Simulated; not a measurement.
# Simulated STM of Cu(511)

What would an STM show on Cu(511) at several biases?

Program: an electronic-structure code. Level of theory: plane-wave DFT, PBE-D3(BJ), built-in PAW, in the first sound run; inputs show where later runs differ. Results are calculated unless marked as measured.

**1. The structure**

The cell holds 11 atoms: 11 Cu. Its edges and angles: a = 2.553 Å, b = 6.754 Å, c = 23.947 Å, α = 90.0°, β = 90.0°, γ = 100.9°. Vacuum lies along c.

**2. Relaxation**

The structure is relaxed first, because levels and dipoles at a surface follow the positions of the outer atoms.

File input.yaml:

```yaml
crystal:
  lattice:
    - [2.55265548, 0.0, 0.0]
    - [-1.27632774, 6.63199348, 0.0]
    - [0.0, 0.0, 23.9474482392]
  atoms:
    - { symbol: Cu, position: [0.55555556, 0.11111111, 0.3549438719] }
    - { symbol: Cu, position: [0.74074074, 0.48148148, 0.3839550975] }
    - { symbol: Cu, position: [0.92592593, 0.85185185, 0.4129663231] }
    - { symbol: Cu, position: [0.11111111, 0.22222222, 0.4419775488] }
    - { symbol: Cu, position: [0.2962963, 0.59259259, 0.4709887744] }
    - { symbol: Cu, position: [0.48148148, 0.96296296, 0.5] }
    - { symbol: Cu, position: [0.66666667, 0.33333333, 0.5290112256] }
    - { symbol: Cu, position: [0.85185185, 0.7037037, 0.5580224512] }
    - { symbol: Cu, position: [0.03703704, 0.07407407, 0.5870336769] }
    - { symbol: Cu, position: [0.22222222, 0.44444444, 0.6160449025] }
    - { symbol: Cu, position: [0.40740741, 0.81481481, 0.6450561281] }
kpoints:
  mp_grid: { grid: [11, 4, 1] }
hamiltonian:
  xc: pbe
  dispersion: d3bj
scf:
  occupations: { method: fermi_dirac, width: 0.1 }
  convergence: { dr2_threshold: 1.0e-08 }
efield:
  axis: 3
  dipole_correction: true
  ramp_position: 0.97
  ramp_width: 0.06
relax:
  f_tol: 0.015
  max_steps: 90
  constraints: [{ sites: [0, 1, 2] }]
output:
  write_potential: true
  write_density: true
  volumetric_format: npy
```

On the command line:

```console
$ dft run input.yaml --threads 4 --pin off --max-ram 12288MiB --backend cpu --events-out ev --progress --plain --runs-dir out
```

Numbers of over 12 decimals in the logs are rounded to 6 here.

The log of the run:

```text
Warning: crystal.symmetry: narrowed to the stabiliser of the k-point mesh — unitary ops 2 → 1; excluded 1 operation that carries a point of the 11×4×1 mesh (shift [0, 0, 0]) off the mesh (the run samples exactly the mesh kpoints.mp_grid names, as under crystal.symmetry.detect: false, and its converged state has the mesh's symmetry, not the crystal's; ε∞, the Born charges and the force constants of a linear response (`dielectric:` by the response, `phonons.method: dfpt`) are averaged over those of the crystal's operations that the state keeps within a tolerance, where `mesh_tensors`, `unaveraged_element` or `gamma_mean_max_change_ev_ang2` stands beside them; [rest of the remark cut]
Engine: dft, aarch64-unknown-linux-gnu
Pseudopotentials: kind: paw
Pseudopotential: Cu, paw, valence charge 19, recommended cutoff 420 eV (normal), Cu.paw
Functional definition: PBE
  parameter kappa = 0.804
  parameter beta = 0.066725
  exchange = pbe_x(kappa = kappa, mu = beta*pi^2/3)
  correlation = pbe_c(beta = beta)
Crystal: 11 atoms, lattice volume = 405.411 Å³
Basis set: ecut = 420 eV, 7931 PW (Γ), exchange–correlation on 36×96×324 points (8 copies of the dense FFT grid, shifted against one another)
Bands: 126, of which v1, the nominal top of the filled ones, is band 105 counted from 1 (104 counted from 0)
Symmetry: 1 space group operations
k-points: 23 of 44 (time reversal used)
Non-local potential: Cu, projectors of the file, l = 0: 3, l = 1: 2, l = 2: 3, l = 3: 1
PAW form: soft (Blöchl's): semilocal exchange-correlation on the pseudo side does not see the compensation charge
PAW one-centre angular grid: Cu, 590 points (default); XC on 64 Gauss nodes
Initial density: superposition of atomic densities (neutral atoms: chi_scale 0, normalization atom), corrected by the library's trained network
Initial wavefunctions: pseudopotential atomic-orbital guess
Functional: x = pbe(κ = 0.804, μ = 0.219515), c = pbe(β = 0.066725)
SCF iter   1: F=—  HF=-72878.095155 eV  |F-HF|=—  |Δ(HF+E_count)|=         —  Δρ=1.68e-3  dr2=2.98e-2  ethr=1.77e-3  p=0.000 e·Å  D=3.10e-13 V/Å  ΔV_dip=-0.00 eV  dr2_dipole=6.92e-11  V_vac-E_F(+/−)=4.38/4.38 eV  ⟨swp⟩=7.7  Hψ=12352  notcnv=0  defer=126
efield: sawtooth ramp at fractional position 0.9700 (set: `efield.ramp_position`, or a place that a band, a saddle search or an elastic batch's reference lends), width 0.0600; the density the first Hamiltonian is built on has a dipole p = 0.000 e·Å; the dipole correction subtracts the counter field D = 3.10e-13 V/Å, which shifts the + side's vacuum level by -0.00 eV against the − side's; the planar-averaged density in the ramp window peaks in size at 5.8e-6 e/Å³
preconditioner: auto → LDOS  [metal: Δε(μ)=0.059 eV  Ē_g=7.922 eV  σ=0.100 eV  W_gap=0.15  n_scr=74 (ndim 8)  ℏωp=20.3 eV  f_vac=0.626  D(μ)=3.37/eV (n_scr^D=18)  β→1.0]
SCF iter   2: F=—  HF=-72878.122851 eV  |F-HF|=—  |Δ(HF+E_count)|=   2.77e-2  Δρ=4.70e-3  dr2=5.39e-2  ethr=1.43e-5  p=0.000 e·Å  D=7.24e-6 V/Å  ΔV_dip=-0.00 eV  dr2_dipole=9.25e-8  V_vac-E_F(+/−)=4.47/4.47 eV  ⟨swp⟩=2.9  Hψ=6600  notcnv=0  defer=216
SCF iter   3: F=—  HF=-72878.115997 eV  |F-HF|=—  |Δ(HF+E_count)|=   6.85e-3  Δρ=2.88e-3  dr2=1.83e-2  ethr=1.43e-5  p=0.000 e·Å  D=5.04e-6 V/Å  ΔV_dip=-0.00 eV  dr2_dipole=3.92e-8  V_vac-E_F(+/−)=4.48/4.48 eV  ⟨swp⟩=2.0  Hψ=5273  notcnv=0  defer=216
SCF iter   4: F=—  HF=-72878.111270 eV  |F-HF|=—  |Δ(HF+E_count)|=   4.73e-3  Δρ=3.16e-4  dr2=3.17e-4  ethr=8.74e-6  p=0.000 e·Å  D=5.45e-7 V/Å  ΔV_dip=-0.00 eV  dr2_dipole=1.59e-9  V_vac-E_F(+/−)=4.47/4.47 eV  ⟨swp⟩=2.0  Hψ=3987  notcnv=0  defer=216
SCF iter   5: F=—  HF=-72878.111271 eV  |F-HF|=—  |Δ(HF+E_count)|=   8.05e-7  Δρ=3.87e-4  dr2=3.93e-4  ethr=1.52e-7  p=0.000 e·Å  D=2.30e-6 V/Å  ΔV_dip=-0.00 eV  dr2_dipole=1.20e-9  V_vac-E_F(+/−)=4.47/4.47 eV  ⟨swp⟩=3.0  Hψ=6098  notcnv=0  defer=216
SCF iter   6: F=—  HF=-72878.111224 eV  |F-HF|=—  |Δ(HF+E_count)|=   4.69e-5  Δρ=6.94e-5  dr2=2.35e-5  ethr=1.52e-7  p=0.000 e·Å  D=6.16e-7 V/Å  ΔV_dip=-0.00 eV  dr2_dipole=6.36e-12  V_vac-E_F(+/−)=4.48/4.48 eV  ⟨swp⟩=2.0  Hψ=4012  notcnv=0  defer=216
SCF iter   7: F=—  HF=-72878.111211 eV  |F-HF|=—  |Δ(HF+E_count)|=   1.32e-5  Δρ=3.81e-5  dr2=4.19e-6  ethr=1.13e-8  p=0.000 e·Å  D=5.19e-7 V/Å  ΔV_dip=-0.00 eV  dr2_dipole=7.67e-11  V_vac-E_F(+/−)=4.48/4.48 eV  ⟨swp⟩=2.3  Hψ=4223  notcnv=0  defer=216
SCF iter   8: F=—  HF=-72878.111383 eV  |F-HF|=—  |Δ(HF+E_count)|=   1.72e-4  Δρ=2.58e-5  dr2=1.83e-6  ethr=2.00e-9  p=0.000 e·Å  D=2.75e-7 V/Å  ΔV_dip=-0.00 eV  dr2_dipole=3.04e-12  V_vac-E_F(+/−)=4.48/4.48 eV  ⟨swp⟩=2.0  Hψ=4040  notcnv=0  defer=216
SCF iter   9: F=—  HF=-72878.111383 eV  |F-HF|=—  |Δ(HF+E_count)|=   1.18e-7  Δρ=4.75e-6  dr2=9.20e-8  ethr=8.75e-10  p=0.000 e·Å  D=2.59e-7 V/Å  ΔV_dip=-0.00 eV  dr2_dipole=3.10e-12  V_vac-E_F(+/−)=4.48/4.48 eV  ⟨swp⟩=2.0  Hψ=3982  notcnv=0  defer=216
SCF iter  10: F=—  HF=-72878.111383 eV  |F-HF|=—  |Δ(HF+E_count)|=   3.41e-7  Δρ=3.59e-6  dr2=3.56e-8  ethr=4.40e-11  p=0.000 e·Å  D=5.39e-8 V/Å  ΔV_dip=-0.00 eV  dr2_dipole=1.70e-11  V_vac-E_F(+/−)=4.48/4.48 eV  ⟨swp⟩=2.9  Hψ=5577  notcnv=0  defer=216
SCF iter  11: F=-72878.111383 eV  HF=-72878.111383 eV  |F-HF|=1.93e-8  |Δ(HF+E_count)|=   7.41e-9  Δρ=1.17e-6  dr2=4.98e-9  ethr=4.78e-12  p=0.000 e·Å  D=8.88e-8 V/Å  ΔV_dip=-0.00 eV  dr2_dipole=4.40e-13  V_vac-E_F(+/−)=4.48/4.48 eV  ⟨swp⟩=7.2  Hψ=19516  notcnv=0
SCF 1 converged in 11 iterations: F = -72878.111383 eV  dr2 = 4.98e-9
  greatest PAW one-centre occupation: 1.000 electrons in one spin orbital (limit 2), on the Cu atom at site 10 (counted from 0), in its partial waves of l = 0
relax step   1: F+E_penalty+E_count = -72878.11138344 eV  Δ(F+E_penalty+E_count) = +0.000e0 eV  max|allowed force component| = 5.203e-1 eV/Å  Δτ_max = 0.0000 Å  (11 SCF iters, accepted)
Initial density: handed on by an earlier stage of this run
Initial wavefunctions: those handed on with the density
iter 1 solved again at ethr=3.43e-5 eV; its pass at ethr=3.10e-3 eV (dr2=7.18e-2 eV) is discarded
SCF iter   1: F=—  HF=-72878.174808 eV  |F-HF|=—  |Δ(HF+E_count)|=         —  Δρ=5.09e-3  dr2=6.64e-2  ethr=3.43e-5  p=0.000 e·Å  D=4.36e-7 V/Å  ΔV_dip=-0.00 eV  dr2_dipole=1.24e-3  V_vac-E_F(+/−)=4.47/4.47 eV  ⟨swp⟩=2.0  Hψ=10338  notcnv=0  defer=242
[...]
SCF iter  11: F=—  HF=-72878.183549 eV  |F-HF|=—  |Δ(HF+E_count)|=   1.32e-7  Δρ=2.92e-6  dr2=2.56e-8  ethr=9.01e-11  p=-0.005 e·Å  D=-2.45e-3 V/Å  ΔV_dip=0.06 eV  dr2_dipole=2.23e-11  V_vac-E_F(+/−)=4.51/4.45 eV  ⟨swp⟩=2.0  Hψ=4037  notcnv=0  defer=248
SCF iter  12: F=-72878.183549 eV  HF=-72878.183549 eV  |F-HF|=2.99e-8  |Δ(HF+E_count)|=   1.14e-7  Δρ=1.56e-6  dr2=8.29e-9  ethr=4.78e-12  p=-0.005 e·Å  D=-2.45e-3 V/Å  ΔV_dip=0.06 eV  dr2_dipole=1.55e-10  V_vac-E_F(+/−)=4.51/4.45 eV  ⟨swp⟩=9.1  Hψ=19180  notcnv=0
SCF 3 converged in 12 iterations: F = -72878.183549 eV  dr2 = 8.29e-9
relax step   3: F+E_penalty+E_count = -72878.18354901 eV  Δ(F+E_penalty+E_count) = -2.981e-2 eV  max|allowed force component| = 5.167e-2 eV/Å  Δτ_max = 0.1423 Å  (12 SCF iters, accepted)
SCF iter   1: F=—  HF=-72878.184257 eV  |F-HF|=—  |Δ(HF+E_count)|=         —  Δρ=5.89e-4  dr2=7.16e-4  ethr=7.50e-6  p=-0.005 e·Å  D=-2.45e-3 V/Å  ΔV_dip=0.06 eV  dr2_dipole=3.56e-6  V_vac-E_F(+/−)=4.51/4.45 eV  ⟨swp⟩=2.5  Hψ=5167  notcnv=0  defer=249
efield: sawtooth ramp at fractional position 0.9700 (set: `efield.ramp_position`, or a place that a band, a saddle search or an elastic batch's reference lends), width 0.0600; the density the first Hamiltonian is built on has a dipole p = -0.005 e·Å; the dipole correction subtracts the counter field D = -2.45e-3 V/Å, which shifts the + side's vacuum level by +0.06 eV against the − side's; the planar-averaged density in the ramp window peaks in size at 8.6e-6 e/Å³
preconditioner: auto → LDOS  [metal: Δε(μ)=0.019 eV  Ē_g=8.097 eV  σ=0.100 eV  W_gap=0.05  n_scr=74 (ndim 8)  ℏωp=20.3 eV  f_vac=0.632  D(μ)=3.62/eV (n_scr^D=22)  β→1.0]
SCF iter   2: F=—  HF=-72878.183963 eV  |F-HF|=—  |Δ(HF+E_count)|=   2.94e-4  Δρ=3.10e-4  dr2=3.08e-4  ethr=3.43e-7  p=-0.006 e·Å  D=-2.49e-3 V/Å  ΔV_dip=0.06 eV  dr2_dipole=1.79e-5  V_vac-E_F(+/−)=4.51/4.45 eV  ⟨swp⟩=2.0  Hψ=5273  notcnv=0  defer=249
SCF iter   3: F=—  HF=-72878.183963 eV  |F-HF|=—  |Δ(HF+E_count)|=   5.25e-7  Δρ=4.21e-4  dr2=4.35e-4  ethr=1.47e-7  p=-0.006 e·Å  D=-2.64e-3 V/Å  ΔV_dip=0.06 eV  dr2_dipole=5.20e-6  V_vac-E_F(+/−)=4.51/4.45 eV  ⟨swp⟩=2.2  Hψ=4981  notcnv=0  defer=249
SCF iter   4: F=—  HF=-72878.183891 eV  |F-HF|=—  |Δ(HF+E_count)|=   7.17e-5  Δρ=1.42e-4  dr2=5.05e-5  ethr=1.47e-7  p=-0.006 e·Å  D=-2.63e-3 V/Å  ΔV_dip=0.06 eV  dr2_dipole=5.09e-7  V_vac-E_F(+/−)=4.51/4.45 eV  ⟨swp⟩=2.0  Hψ=3937  notcnv=0  defer=249
SCF iter   5: F=—  HF=-72878.183884 eV  |F-HF|=—  |Δ(HF+E_count)|=   6.65e-6  Δρ=7.42e-5  dr2=1.29e-5  ethr=2.42e-8  p=-0.006 e·Å  D=-2.62e-3 V/Å  ΔV_dip=0.06 eV  dr2_dipole=1.45e-7  V_vac-E_F(+/−)=4.51/4.45 eV  ⟨swp⟩=2.0  Hψ=4357  notcnv=0  defer=249
SCF iter   6: F=—  HF=-72878.184047 eV  |F-HF|=—  |Δ(HF+E_count)|=   1.63e-4  Δρ=1.75e-5  dr2=8.02e-7  ethr=6.19e-9  p=-0.006 e·Å  D=-2.61e-3 V/Å  ΔV_dip=0.06 eV  dr2_dipole=3.40e-8  V_vac-E_F(+/−)=4.51/4.45 eV  ⟨swp⟩=2.0  Hψ=3945  notcnv=0  defer=249
SCF iter   7: F=—  HF=-72878.184047 eV  |F-HF|=—  |Δ(HF+E_count)|=   8.81e-8  Δρ=3.89e-6  dr2=4.05e-8  ethr=3.84e-10  p=-0.006 e·Å  D=-2.62e-3 V/Å  ΔV_dip=0.06 eV  dr2_dipole=4.29e-10  V_vac-E_F(+/−)=4.51/4.45 eV  ⟨swp⟩=2.2  Hψ=4914  notcnv=0  defer=249
SCF iter   8: F=—  HF=-72878.184048 eV  |F-HF|=—  |Δ(HF+E_count)|=   7.77e-8  Δρ=2.71e-6  dr2=1.99e-8  ethr=4.78e-12  p=-0.006 e·Å  D=-2.62e-3 V/Å  ΔV_dip=0.06 eV  dr2_dipole=1.30e-10  V_vac-E_F(+/−)=4.51/4.45 eV  ⟨swp⟩=9.2  Hψ=19467  notcnv=0
SCF iter   9: F=-72878.184048 eV  HF=-72878.184048 eV  |F-HF|=8.13e-9  |Δ(HF+E_count)|=   7.57e-9  Δρ=6.19e-7  dr2=1.77e-9  ethr=4.78e-12  p=-0.006 e·Å  D=-2.62e-3 V/Å  ΔV_dip=0.06 eV  dr2_dipole=2.33e-11  V_vac-E_F(+/−)=4.51/4.45 eV  ⟨swp⟩=8.3  Hψ=17718  notcnv=0
SCF 4 converged in 9 iterations: F = -72878.184048 eV  dr2 = 1.77e-9
relax step   4: F+E_penalty+E_count = -72878.18404759 eV  Δ(F+E_penalty+E_count) = -4.986e-4 eV  max|allowed force component| = 6.097e-3 eV/Å  Δτ_max = 0.0102 Å  (9 SCF iters, accepted)
NSCF: frozen V_eff on 23 k-points
the band table was solved once a step of the walk had ended and its energy, with any forces and stress, was formed, with the checks that follow a solve (15323 applications of the Hamiltonian). They found nothing against the state; the energy, forces and stress were not computed again (output.eigenvalues in the input reference)
SCF converged after 9 iterations
Free energy (F): -72878.184048 eV
Harris-Foulkes:  -72878.184048 eV  (|F-HF|=8.13e-9)
Internal energy: -72878.067392 eV  (E = F + TS)
E sigma→0 (E₀):  -72878.125720 eV
Entropy (-TS):   -0.116656 eV (-10.605 meV/atom)
Fermi energy:    2.369567 eV
Dipole field:    D = -0.002613 V/Å  (p = -0.005855 e·Å, saw-weighted, corrected)
Work function:   Φ+ = 4.5104 eV   Φ− = 4.4478 eV
Levels:          The Fermi level and band energies are counted from a zero that moves with the ramp; work functions are not
--- Per-component energies (eV) ---
  E_band       = -6928.633874
  E_kinetic    = 3298.279498
  E_local      = -487026.882392  (includes V_loc(G=0)·N_el)
  E_nonlocal   = 4305.885018
  E_hartree    = 239378.454520
  E_xc         = -978.536900
  E_vxc        = -1262.115079  (∫ρ·V_xc dr)
  E_paw        = -18308.079362  (= ΣΔE_a)
  E_vpaw       = -5000.688899  (= ΣTr[D̂ρ^β])
  E_aug_tail   = 0.003144  (compensation charges beyond the density's cutoff)
  E_efield     = 0.000008  (sawtooth field / dipole correction)
  E_vefield    = -0.037490  (∫n·V_field dr)
  E_ewald      = 186457.384920
  E_disp       = -4.575845  (pairwise vdW)
  E_smearing   = -0.116656  (= −TS)
  E_closure    = -0.000000  (closes the sum)
  Σ components = -72878.184048   (vs F -72878.184048, Δ=0.00e0)
--- Forces (eV/Å), atoms counted from 1 ---
  atom   1  Cu     0.00077048     0.00557744     0.34367337
  atom   2  Cu     0.00006884     0.00155999     0.00201011
  atom   3  Cu    -0.00072384    -0.00895555    -0.35056236
  atom   4  Cu    -0.00000978    -0.00405245     0.00092093
  atom   5  Cu    -0.00003837    -0.00068670    -0.00245501
  atom   6  Cu    -0.00003623     0.00422266     0.00492352
  atom   7  Cu    -0.00006256    -0.00609661    -0.00269896
  atom   8  Cu     0.00013070    -0.00152436    -0.00535134
  atom   9  Cu    -0.00003947     0.00476010     0.00467577
  atom  10  Cu    -0.00012487     0.00383619     0.00385637
  atom  11  Cu     0.00006469     0.00137419     0.00099524
  max |Σ_I F_I| component: 1.49e-5 eV/Å
--- Band table (eV; the first three rows and the last of 23) ---
  k-point 0: bands = [... 101 lower, 0.9179, 0.9438, 0.9536, 1.2117, 1.2914, 1.4828, 2.2578, 2.7705, ... 17 higher]
  k-point 1: bands = [... 101 lower, 0.9124, 0.9365, 0.9725, 1.1895, 1.3601, 1.9345, 2.4645, 3.1136, ... 17 higher]
  k-point 2: bands = [... 101 lower, 0.8846, 0.9353, 0.9430, 0.9680, 2.0625, 2.3867, 2.4526, 3.5833, ... 17 higher]
  k-point 22: bands = [... 101 lower, 2.7892, 3.2027, 3.3918, 3.4550, 3.6749, 4.4488, 4.6755, 4.9148, ... 17 higher]
--- Relaxed structure (4 steps of the walk, 4 accepted, 0 SCFs on fresh bases) ---
  F+E_penalty+E_count = -72878.18404759 eV   max|allowed force component| = 6.097e-3 eV/Å
  atoms:
    - { symbol: Cu, position: [0.555555555, 0.111111, 0.3549438719] }
    - { symbol: Cu, position: [0.740741, 0.481481, 0.3839550975] }
    - { symbol: Cu, position: [0.925925925, 0.85185185, 0.4129663231] }
    - { symbol: Cu, position: [0.111201, 0.222329, 0.439296] }
    - { symbol: Cu, position: [0.296841, 0.594065, 0.468282] }
    - { symbol: Cu, position: [0.482819, 0.966483, 0.498513] }
    - { symbol: Cu, position: [0.665092, 0.331473, 0.525726] }
    - { symbol: Cu, position: [0.851261, 0.704236, 0.553375] }
    - { symbol: Cu, position: [0.039811, 0.081292, 0.585836] }
    - { symbol: Cu, position: [0.222797, 0.447298, 0.609808] }
    - { symbol: Cu, position: [0.405989, 0.813793, 0.635757] }
```

The job ended after 3.5 min (4 threads of Arm Neoverse V1, shared host; peak memory 1.6 GiB; 14 min of CPU time).

The steps of the relaxation:

```
step  energy less that of the first step (eV)  largest force component (eV/Å)
   1                                   0.0000                          0.5203
   2                                  -0.0424                          0.3260
   3                                  -0.0722                          0.0517
   4                                  -0.0727                          0.0061
```

The atoms that moved most (Å):

```
atom      dx      dy      dz  length
Cu11  -0.002  -0.007  -0.223   0.223
Cu10  -0.002   0.019  -0.149   0.151
 Cu8  -0.002   0.004  -0.111   0.111
 Cu7  -0.002  -0.012  -0.079   0.080
 Cu5   0.000   0.010  -0.065   0.066
 Cu4   0.000   0.001  -0.064   0.064
 Cu9  -0.002   0.048  -0.029   0.056
 Cu6  -0.001   0.023  -0.036   0.043
```

Final coordinates:

```cif
data_structure
_symmetry_space_group_name_H-M 'P 1'
_symmetry_Int_Tables_number 1
_cell_length_a 2.5527
_cell_length_b 6.7537
_cell_length_c 23.9474
_cell_angle_alpha 90.000
_cell_angle_beta 90.000
_cell_angle_gamma 100.893
_cell_volume 405.41
loop_
_atom_site_label
_atom_site_type_symbol
_atom_site_fract_x
_atom_site_fract_y
_atom_site_fract_z
_atom_site_occupancy
Cu1 Cu 0.55556 0.11111 0.35494 1
Cu2 Cu 0.74074 0.48148 0.38396 1
Cu3 Cu 0.92593 0.85185 0.41297 1
Cu4 Cu 0.11120 0.22233 0.43930 1
Cu5 Cu 0.29684 0.59406 0.46828 1
Cu6 Cu 0.48282 0.96648 0.49851 1
Cu7 Cu 0.66509 0.33147 0.52573 1
Cu8 Cu 0.85126 0.70424 0.55338 1
Cu9 Cu 0.03981 0.08129 0.58584 1
Cu10 Cu 0.22280 0.44730 0.60981 1
Cu11 Cu 0.40599 0.81379 0.63576 1
```

Numbers from this step:

| Item | Value |
| --- | --- |
| energy at zero smearing | -72878.1257 eV |
| work function, upper face | 4.510 eV |
| work function, lower face | 4.448 eV |
| dipole along the normal | -0.005855 e·Å |
| step between the vacuum levels | 0.06258 eV |

The relaxation took 4 steps and lowered the energy by 0.073 eV; the largest force on the free atoms ends at 0.0061 eV/Å.

The work function of the upper face is 4.51 eV.

(Part 1 of 4 ends here.)

[Logs are printed without paths, hosts, clocks, repeated set-up lines and the standing remarks that a program may print on its own settings, such as how far it seeks lower states.]

[Hosts, paths, dates, database ids (printed as entryN), source tags and the programs' standing remarks are cut or masked in the printed files.]
